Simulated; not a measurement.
# λ, α²F and ρ(T) of Ru(0001) film of 4 layers, part 3 of 4

Wanted: the electron–phonon coupling λ, α²F(ω) and the phonon-limited resistivity of Ru(0001) film of 4 layers, on meshes from cheap to dear.

DFT PBEsol, scalar-relativistic, plane waves, PAW; PAW set soft_1.

So far. Step 5 (Phonons: q 2×2×1, k 8×8×1): Among the solved wavevectors the lowest mode, translations apart, is 74.9 cm⁻¹, so these are real on this k mesh.

## (6) Electron–phonon run: q 2×2×1, k 8×8×1, scattering 12×12×1

A first run on coarse meshes.

Contents of input.yaml:

```yaml
crystal:
  lattice:
    - [2.6543364707, 0.0, 0.0]
    - [-1.3271682353, 2.2987228138, 0.0]
    - [0.0, 0.0, 36.8936184257]
  atoms:
    - { symbol: Ru, position: [0.3333333333, 0.6666666667, 0.1524568267] }
    - { symbol: Ru, position: [0.6666666667, 0.3333333333, 0.2087845117] }
    - { symbol: Ru, position: [0.3333333333, 0.6666666667, 0.2668210469] }
    - { symbol: Ru, position: [0.6666666667, 0.3333333333, 0.3231487319] }
  periodic: [true, true, false]
kpoints:
  mp_grid: { grid: [8, 8, 1] }
hamiltonian:
  xc: pbesol
  pseudopotentials: { kind: paw, paw: { folder: soft_1 }, xc_functional: pbe }
scf:
  occupations: { method: methfessel_paxton, width: 0.2 }
output:
  eigenvalues: true
phonons:
  method: dfpt
  qmesh: [2, 2, 1]
  temperatures: { t_max: 1000, t_step: 50 }
  qpath:
    path:
      - [0.0, 0.0, 0.0]
      - [0.5, 0.0, 0.0]
      - [0.33333333, 0.33333333, 0.0]
      - [0.0, 0.0, 0.0]
    npoints: 10
  electrical_resistivity:
    mesh: [12, 12, 1]
    temperatures: [20.0, 50.0, 77.0, 100.0, 150.0, 200.0, 300.0, 400.0, 600.0, 800.0]
  electron_occupations: "off"
```

Run with:

```bash
> dft run input.yaml --threads 4 --pin off --max-ram 20480MiB --backend cpu --events-out ev --progress --plain --runs-dir out
```

Numbers of over 12 decimals in the logs are rounded to 6 here.

What it wrote:

```text
[...]
Crystal: 4 atoms, lattice volume = 225.110 Å³
Basis set: ecut = 420 eV, 4497 PW (Γ), exchange–correlation on 36×36×500 points (8 copies of the dense FFT grid, shifted against one another)
Bands: 39, of which v1, the nominal top of the filled ones, is band 32 counted from 1 (31 counted from 0)
Symmetry: 12 space group operations
k-points: 10 of 64 (irreducible under 6 space group operations, time reversal used)
[...]
SCF iter   1: F=—  HF=-23266.764202 eV  |F-HF|=—  |Δ(HF+E_count)|=         —  Δρ=6.10e-2  dr2=1.06e1  ethr=3.10e-3  ⟨swp⟩=15.4  Hψ=2959  notcnv=0
[...]
SCF iter  15: F=-23263.843413 eV  HF=-23263.843413 eV  |F-HF|=1.20e-10  |Δ(HF+E_count)|=  5.09e-10  S|Δr|=    0.00e0  Δρ=1.49e-8  dr2=4.88e-13  ethr=1.00e-12  ⟨swp⟩=11.8  Hψ=2718  notcnv=0
SCF 1 converged in 15 iterations: F = -23263.843413 eV  dr2 = 4.88e-13
[...]
Bands: 46, of which v1, the nominal top of the filled ones, is band 32 counted from 1 (31 counted from 0)
k-points: 10 of 64
SCF iter   1: F=—  HF=-23266.763185 eV  |F-HF|=—  |Δ(HF+E_count)|=         —  Δρ=6.11e-2  dr2=1.07e1  ethr=3.10e-3  ⟨swp⟩=16.1  Hψ=3913  notcnv=0  defer=15
[...]
SCF iter  14: F=-23263.843413 eV  HF=-23263.843413 eV  |F-HF|=2.91e-10  |Δ(HF+E_count)|=   1.34e-9  S|Δr|=    0.00e0  Δρ=3.71e-8  dr2=4.37e-12  ethr=1.00e-12  ⟨swp⟩=5.1  Hψ=1307  notcnv=0
SCF 2 converged in 14 iterations: F = -23263.843413 eV  dr2 = 4.37e-12
[...]
SCF converged after 15 iterations
[...]
Free energy (F): -23263.843413 eV
[...]
Internal energy: -23263.820619 eV  (E = F + TS)
E sigma→0 (E₀):  -23263.837714 eV
Entropy (-TS):   -0.022793 eV (-5.698 meV/atom)
Fermi energy:    -5.180906 eV
[...]
--- Band table (eV; the first three rows and the last of 10) ---
  k-point 0: bands = [... 28 lower, -7.3378, -7.3378, -7.1304, -6.0372, -6.0372, -5.2024, -5.0121, -5.0121, ... 10 higher]
  k-point 1: bands = [... 28 lower, -7.1034, -7.1002, -6.9264, -6.5146, -6.1104, -6.0335, -5.5305, -5.1358, ... 10 higher]
  k-point 2: bands = [... 28 lower, -6.9501, -6.9344, -6.2649, -5.9836, -5.7986, -5.2665, -5.2102, -5.0072, ... 10 higher]
  k-point 9: bands = [... 28 lower, -6.8708, -6.5336, -5.7461, -4.5257, -4.4574, -4.3485, -3.9124, -3.6739, ... 10 higher]
  ° read free of the cell's end (the report's vacuum.weakly_bound_levels)
[...]
ASR residual: 1.975e-5 → 0.000e0 eV/Å²; symmetrization residual: 5.663e-7 eV/Å²
[...]
ASR residual per site (eV/Å²): 1.98e-5 2.32e-6 2.21e-6 1.97e-5
[...]
--- Phonons (arbitrary-q DFPT): 2 irreducible q on the 2×2×1 mesh ---
[...]
interpolated dispersion: 31 rows × 12 modes
[...]
--- Electrical resistivity: potentials and phonons of a 2×2×1 supercell ---
  scattering by harmonic phonons alone, with no dipole-dipole term; scattering by other electrons, impurities, surfaces and spin disorder is left out, and so is spin–orbit coupling
  the resistivity is that of a variational response, whose dependence on the energy is improved iteratively
  tensors lie in the sheet's plane, the Hall coefficient along its normal; that, the resistivity and the plasma energy are of the whole cell, vacuum included; the cell is 36.894 Å high
  at the Fermi level of each mesh (of a tensor half of its trace):
           mesh   spin    states/(eV spin)  plasma energy (eV)         λ      λ_tr    ħω_log (meV)
        12×12×1                     2.8067              4.1754    1.0998    1.0806          15.247
          6×6×1                     3.7706              4.1596    1.8494    1.3961          14.457
          3×3×1                     1.5594              4.6777    0.6259    0.8047          16.640
  resistivity on the deck's mesh, µΩ·cm:
     T (K)       trace/2  mesh converged            xx            yy            zz    lowest order   relaxation time
     20.00     4.8234e-2              no     4.8234e-2     4.8234e-2      0.0000e0       1.2000e-1         5.9882e-2
     50.00      2.5518e0              no      2.5518e0      2.5518e0      0.0000e0        4.0995e0          2.5701e0
     77.00      7.7563e0              no      7.7563e0      7.7563e0      0.0000e0        1.0304e1          7.6116e0
    100.00      1.2867e1              no      1.2867e1      1.2867e1      0.0000e0        1.5844e1          1.2541e1
    150.00      2.3648e1              no      2.3648e1      2.3648e1      0.0000e0        2.7372e1          2.2941e1
    200.00      3.3533e1              no      3.3533e1      3.3533e1      0.0000e0        3.8227e1          3.2486e1
    300.00      5.2036e1              no      5.2036e1      5.2036e1      0.0000e0        5.9171e1          5.0380e1
    400.00      7.0072e1              no      7.0072e1      7.0072e1      0.0000e0        7.9917e1          6.7850e1
    600.00      1.0587e2              no      1.0587e2      1.0587e2      0.0000e0        1.2121e2          1.0255e2
    800.00      1.4149e2              no      1.4149e2      1.4149e2      0.0000e0        1.6203e2          1.3702e2
  sheet resistance at 20 K: 0.1307 Ω
  mean free path at 20 K (of a tensor half of its trace): 4505 nm by what each carries, 3258 by the Fermi surface alone
  Hall coefficient in a weak field at 20 K (along the normal): 2.883e-10 m³/C (as a tensor it moves by 12.5 % between the two finest meshes); by each state's relaxation time: 2.616e-10 m³/C; by a constant relaxation time: 3.596e-10 m³/C
  sheet resistance at 50 K: 6.917 Ω
[...]
sheet resistance at 77 K: 21.02 Ω
[...]
sheet resistance at 100 K: 34.88 Ω
[...]
sheet resistance at 150 K: 64.10 Ω
[...]
sheet resistance at 200 K: 90.89 Ω
[...]
sheet resistance at 300 K: 141.0 Ω
[...]
sheet resistance at 400 K: 189.9 Ω
[...]
sheet resistance at 600 K: 287.0 Ω
[...]
sheet resistance at 800 K: 383.5 Ω
[...]
the resistivity times a path that all electrons share, by the Fermi surface of the deck's mesh alone (half of the trace): 1.572e-15 Ω·m²
  not converged in the mesh (λ; λ_tr; the resistivity at 20 K by 6.21 %; the resistivity at 50 K by 31.33 %; the resistivity at 77 K by 38.90 %; the resistivity at 100 K by 41.59 %; the resistivity at 150 K by 40.76 %; the resistivity at 200 K by 35.92 %; the resistivity at 300 K by 24.99 %; the resistivity at 400 K by 17.20 %; the resistivity at 600 K by 9.38 %; the resistivity at 800 K by 5.98 %): between neighbour [...]
  vibrations of 4 cells: unjudged by the run; compare a larger repeat
  the changes of the potential over all sites missed a rigid shift's by 0.29 % (the site terms' by 0.01 %)
  between the force constants' wavevectors the phonons are obtained by Fourier interpolation alone: phonons.electron_occupations is off
```

It took 3.1 min on 4 threads of Arm Neoverse V1, shared host; peak memory 2.1 GiB; 12 min of CPU time.

Numbers from this step:

```yaml
cell_height: 36.89 Å
sheet_resistance_300k: 141 Ω/square, mean in the plane
resistivity_at_300_k: 52.04 μΩ cm, mean of the axes, of the whole cell with its vacuum
coupling_constant_lambda: 1.1
density_of_states_at_the_fermi_level: 2.807 states/eV a spin and cell
log_mean_phonon_energy_omega_log: 15.25 meV
transport_coupling_constant_lambda_tr: 1.081, 1.081, 0 (xx, yy, zz)
drude_plasma_energy: 4.175, 4.175, 0 eV (xx, yy, zz), of the whole cell with its vacuum
second_moment_phonon_energy_omega: 17.79 meV, from the broadened α²F curve
```

The Eliashberg function α²F has structure finer than the step of the table below, so its rows give means over 1 meV, whole bins alone (the curve runs from 0.132 to 33.6 meV). Peaks (meV: height): α²F 12.0: 1.54, 14.6: 0.625, 16.7: 0.685, 18.3: 0.512, 21.5: 0.592, 23.9: 0.717, 31.0: 0.567; α²F tr 12.0: 2.13, 14.6: 0.781, 16.7: 1.22, 18.3: 0.625, 21.5: 0.787, 23.9: 0.572, 31.0: 0.601.

The Eliashberg function α²F by phonon energy; means over each step:

```
phonon energy (meV)      α²F   α²F tr
                  1   9.2e-5   3.6e-5
                  2   5.4e-4   2.5e-4
                  3  0.00181   7.6e-4
                  4  0.00471  0.00194
                  5   0.0102  0.00438
                  6   0.0222  0.00691
                  7   0.0510   0.0111
                  8    0.106   0.0190
                  9    0.196   0.0354
                 10    0.248   0.0993
                 11    0.501    0.298
                 12     1.10     1.26
                 13    0.420    0.522
                 14    0.476    0.552
                 15    0.535    0.706
                 16    0.360    0.438
                 17    0.446    0.719
                 18    0.371    0.456
                 19    0.197    0.191
                 20    0.221    0.259
                 21    0.287    0.347
                 22    0.292    0.346
                 23    0.254    0.248
                 24    0.557    0.427
                 25    0.340    0.344
                 26    0.329    0.317
                 27    0.297    0.223
                 28   0.0605   0.0872
                 29    0.193    0.234
                 30    0.245    0.238
                 31    0.383    0.415
                 32    0.239    0.267
                 33    0.287    0.220
```

Of the whole cell with its vacuum, so only the sheet resistance is a property of the layer; the means are those of the plane. Resistivity, by row:

```
T (K)  ρ_xx (μΩ cm)     ρ_yy  ρ_zz  ρ by Ziman's lowest order, mean  ρ by relaxation times, mean  within 2 % of the coarser mesh
   20       0.04823  0.04823     -                             0.12                      0.05988                              no
   50         2.552    2.552     -                            4.099                         2.57                              no
   77         7.756    7.756     -                             10.3                        7.612                              no
  100         12.87    12.87     -                            15.84                        12.54                              no
  150         23.65    23.65     -                            27.37                        22.94                              no
  200         33.53    33.53     -                            38.23                        32.49                              no
  300         52.04    52.04     -                            59.17                        50.38                              no
  400         70.07    70.07     -                            79.92                        67.85                              no
  600         105.9    105.9     -                            121.2                        102.6                              no
  800         141.5    141.5     -                              162                          137                              no
```

By its own test the run is not converged in the mesh. λ = 1.1 and 141 Ω per square at 300 K. The run's own test puts 25 % between its two finest meshes on the component of the resistivity at 300 K that moves most, so it is not converged. By the run's own test λ moves by 68 % between its two finest scattering meshes.

## (7) Electron–phonon run: q 3×3×1, k 9×9×1, scattering 18×18×1

The next rung changes the q mesh, which sets the reach of the force constants and couplings; the k mesh of the density and its response; the scattering mesh, which samples the Fermi surface; the phonon self-energy between the q points, now taken in.

input.yaml: that of step 6 with these lines changed.

```diff
@@ -12,3 +12,3 @@
 kpoints:
-  mp_grid: { grid: [8, 8, 1] }
+  mp_grid: { grid: [9, 9, 1] }
 hamiltonian:
@@ -22,3 +22,3 @@
   method: dfpt
-  qmesh: [2, 2, 1]
+  qmesh: [3, 3, 1]
   temperatures: { t_max: 1000, t_step: 50 }
@@ -32,4 +32,3 @@
   electrical_resistivity:
-    mesh: [12, 12, 1]
+    mesh: [18, 18, 1]
     temperatures: [20.0, 50.0, 77.0, 100.0, 150.0, 200.0, 300.0, 400.0, 600.0, 800.0]
-  electron_occupations: "off"
```

What it wrote:

```text
[...]
Crystal: 4 atoms, lattice volume = 225.110 Å³
Basis set: ecut = 420 eV, 4497 PW (Γ), exchange–correlation on 36×36×500 points (8 copies of the dense FFT grid, shifted against one another)
Bands: 39, of which v1, the nominal top of the filled ones, is band 32 counted from 1 (31 counted from 0)
Symmetry: 12 space group operations
[...]
sheet resistance at 300 K: 89.22 Ω
[...]
sheet resistance at 400 K: 121.9 Ω
[...]
sheet resistance at 600 K: 185.1 Ω
[...]
sheet resistance at 800 K: 247.4 Ω
[...]
vibrations of 9 cells: unjudged by the run; compare a larger repeat
[...]
at the force constants' own smearing the fine mesh and the k-points of their solves give squared frequencies that differ by 14.2 % of the larger at the most, at (0.3333, 0.3333, 0)
[key lines of the parts left out:]
SCF converged after 13 iterations
Free energy (F): -23263.839499 eV
Fermi energy:    -5.252528 eV
```

Run time: 7.3 min. Hardware: 4 threads; peak memory 2.8 GiB.

This step gave:

```yaml
zero_point_energy: 0.1443 eV/cell
highest_frequency_solved_or_plainly_interpolated: 296.1 cm⁻¹
sheet_resistance_300k: 89.22 Ω/square, mean in the plane
resistivity_at_300_k: 32.92 μΩ cm, mean of the axes, of the whole cell with its vacuum
coupling_constant_lambda: 0.53
density_of_states_at_the_fermi_level: 2.397 states/eV a spin and cell
log_mean_phonon_energy_omega_log: 21.54 meV
transport_coupling_constant_lambda_tr: 0.5846, 0.5846, 0 (xx, yy, zz)
drude_plasma_energy: 4.178, 4.178, 0 eV (xx, yy, zz), of the whole cell with its vacuum
second_moment_phonon_energy_omega: 23.14 meV, from the broadened α²F curve
```

Some points of the scattering mesh along the symmetry lines, up to three branches each (those of largest λ), at most 39 rows; the frequencies are those of the scattering step, which can differ from the solved and plainly interpolated ones; single rows converge slowly. Mode couplings:

```
    q1      q2  q3  branch  ħω (meV)     λ_q  half width (meV)
0.3333       0   0       2     16.89   0.115             0.246
0.3333       0   0       7     24.39   0.074             0.332
0.3333       0   0       8     25.15   0.284              1.35
0.3889  0.2222   0       1     18.88  0.0896             0.241
0.3889  0.2222   0       2     19.77  0.0821             0.242
0.3889  0.2222   0       6     22.85  0.0591             0.232
0.2778  0.2778   0       1     19.76  0.0821             0.241
0.2778  0.2778   0       4     21.75  0.0912             0.325
0.2778  0.2778   0       5     22.09  0.0674             0.248
0.1111  0.1111   0       3      14.7  0.0513            0.0835
0.1111  0.1111   0       5      18.9  0.0402             0.108
0.1111  0.1111   0      11      31.5  0.0254              0.19
```

By its own test the run is not converged in the mesh. λ = 0.53 and 89.2 Ω per square at 300 K, against 1.1 and 141 in the run with q 2×2×1, k 8×8×1, scattering 12×12×1 (-51.8 % and -36.7 %). By the run's own test λ moves by 11 % between its two finest scattering meshes.

## (8) Electron–phonon run: q 3×3×1, k 12×12×1, scattering 24×24×1

The next rung changes the k mesh of the density and its response; the scattering mesh, which samples the Fermi surface.

input.yaml: that of step 7 with these lines changed.

```diff
@@ -12,3 +12,3 @@
 kpoints:
-  mp_grid: { grid: [9, 9, 1] }
+  mp_grid: { grid: [12, 12, 1] }
 hamiltonian:
@@ -32,3 +32,3 @@
   electrical_resistivity:
-    mesh: [18, 18, 1]
+    mesh: [24, 24, 1]
     temperatures: [20.0, 50.0, 77.0, 100.0, 150.0, 200.0, 300.0, 400.0, 600.0, 800.0]
```

What it wrote:

```text
[...]
Crystal: 4 atoms, lattice volume = 225.110 Å³
Basis set: ecut = 420 eV, 4497 PW (Γ), exchange–correlation on 36×36×500 points (8 copies of the dense FFT grid, shifted against one another)
Bands: 39, of which v1, the nominal top of the filled ones, is band 32 counted from 1 (31 counted from 0)
Symmetry: 12 space group operations
[...]
sheet resistance at 100 K: 16.53 Ω
[...]
sheet resistance at 150 K: 36.01 Ω
[...]
sheet resistance at 200 K: 54.58 Ω
[...]
sheet resistance at 300 K: 88.94 Ω
[...]
sheet resistance at 400 K: 121.7 Ω
[...]
sheet resistance at 600 K: 185.7 Ω
[...]
sheet resistance at 800 K: 248.9 Ω
[...]
vibrations of 9 cells: unjudged by the run; compare a larger repeat
[...]
[key lines of the parts left out:]
SCF converged after 13 iterations
Free energy (F): -23263.847632 eV
Fermi energy:    -5.232975 eV
```

Elapsed: 11 min, on 4 threads; peak memory 2.9 GiB; 43 min of CPU time.

This step gave:

```yaml
zero_point_energy: 0.1430 eV/cell
highest_frequency_solved_or_plainly_interpolated: 293.7 cm⁻¹
sheet_resistance_300k: 88.94 Ω/square, mean in the plane
resistivity_at_300_k: 32.81 μΩ cm, mean of the axes, of the whole cell with its vacuum
coupling_constant_lambda: 0.5062
density_of_states_at_the_fermi_level: 2.882 states/eV a spin and cell
log_mean_phonon_energy_omega_log: 21.38 meV
transport_coupling_constant_lambda_tr: 0.6237, 0.6237, 0 (xx, yy, zz)
drude_plasma_energy: 4.12, 4.12, 0 eV (xx, yy, zz), of the whole cell with its vacuum
second_moment_phonon_energy_omega: 22.99 meV, from the broadened α²F curve
```

By its own test the run is not converged in the mesh. λ = 0.506 and 88.9 Ω per square at 300 K, against 0.53 and 89.2 in the run with q 3×3×1, k 9×9×1, scattering 18×18×1 (-4.5 % and -0.3 %). By the run's own test λ moves by 28 % between its two finest scattering meshes.

[end of part 3 of 4]

[Logs are printed without paths, hosts, clocks, repeated set-up lines and the standing remarks that a program may print on its own settings, such as how far it seeks lower states.]

[Hosts, paths, dates, database ids (printed as entryN), source tags and the programs' standing remarks are cut or masked in the printed files.]
